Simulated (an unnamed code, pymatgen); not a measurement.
# CuPb2SO2: calculated diffraction lines

Space group P4/mmm (no. 123), a = 3.9324 Å, c = 6.8426 Å.

| site | atom | x | y | z |
| --- | --- | --- | --- | --- |
| 2h | Pb | 1/2 | 1/2 | 0.2443 |
| 1b | Cu | 0 | 0 | 1/2 |
| 1a | S | 0 | 0 | 0 |
| 2e | O | 1/2 | 0 | 1/2 |

A made-up structure: cell and coordinates come from a PBE relaxation of a made-up starting structure.

Q: Which lines appear with X-rays of λ = 0.8266 Å between 0° and 45°, and how strong are they (lines of intensity 2 or more; no thermal factor)?

```tsv
2θ (°)	d (Å)	I	hkl
6.926	6.8425	3.0	001
12.066	3.9323	48.2	100
13.877	3.4213	13.5	002
17.096	2.7806	52.9	110
18.428	2.5811	100.0	102
22.085	2.1578	27.8	112
24.269	1.9662	27.1	200
27.185	1.7586	13.4	210
27.963	1.7106	8.8	004
28.062	1.7047	10.1	202
30.553	1.5686	9.5	104
30.644	1.5641	49.3	212
32.958	1.4570	17.7	114
34.588	1.3903	9.4	220
36.759	1.3108	2.9	300
37.356	1.2906	14.6	204
37.433	1.2880	4.6	222
38.825	1.2435	11.0	310
39.395	1.2262	9.1	214
39.468	1.2240	11.4	302
41.420	1.1687	9.1	312
44.338	1.0953	7.6	106
44.538	1.0906	3.2	320
```

The strongest lines are 102 at 18.43°, 110 at 17.10° and 212 at 30.64°. These are simulated lines (pymatgen; kinematic powder X-ray diffraction, neutral independent atoms without anomalous dispersion, Lorentz-polarisation factor of an unpolarised beam without monochromator).

Intensity goes as |F|² × multiplicity × Lorentz-polarisation factor, with F = Σ f exp(−B s²) × Σ exp 2πi(hx + ky + lz) over the elements, s = sin θ/λ (f in electrons):

| hkl | s (Å⁻¹) | Pb: f·T × phase sum | Cu: f·T × phase sum | S: f·T × phase sum | O: f·T × phase sum | abs F | m | LP | I |
| --- | --- | --- | --- | --- | --- | --- | --- | --- | --- |
| 102 | 0.194 | 70.08 × (1.99) | 23.79 × (1.00) | 11.29 × (1.00) | 5.73 × (0.00) | 174.9 | 8 | 75.1 | 100.0 |
| 210 | 0.284 | 62.83 × (-2.00) | 20.40 × (1.00) | 9.29 × (1.00) | 4.31 × (0.00) | 96.0 | 8 | 33.4 | 13.4 |
| 002 | 0.146 | 73.97 × (-1.99) | 25.51 × (1.00) | 12.70 × (1.00) | 6.54 × (2.00) | 96.3 | 2 | 134.1 | 13.5 |

For 102, |F| is 94 % of what all atoms in phase would give; for 210 it is 59 %.

Wall times of the underlying runs (CuPb2SO2), all on 4 threads of Arm Neoverse V2, shared host:

| program | run | level | atoms | k-mesh | cutoff | wall time |
| --- | --- | --- | --- | --- | --- | --- |
| pymatgen | X-ray powder pattern | – | – | – | – | 1.4 s |
| unnamed code | cell relaxation | PBE, spin-polarised | 6 | 7×7×4 | 420 eV | 71 s |

[Logs are printed without paths, hosts, clocks, repeated set-up lines and the standing remarks that a program may print on its own settings, such as how far it seeks lower states.]

[A formula made up here can match a known compound.]
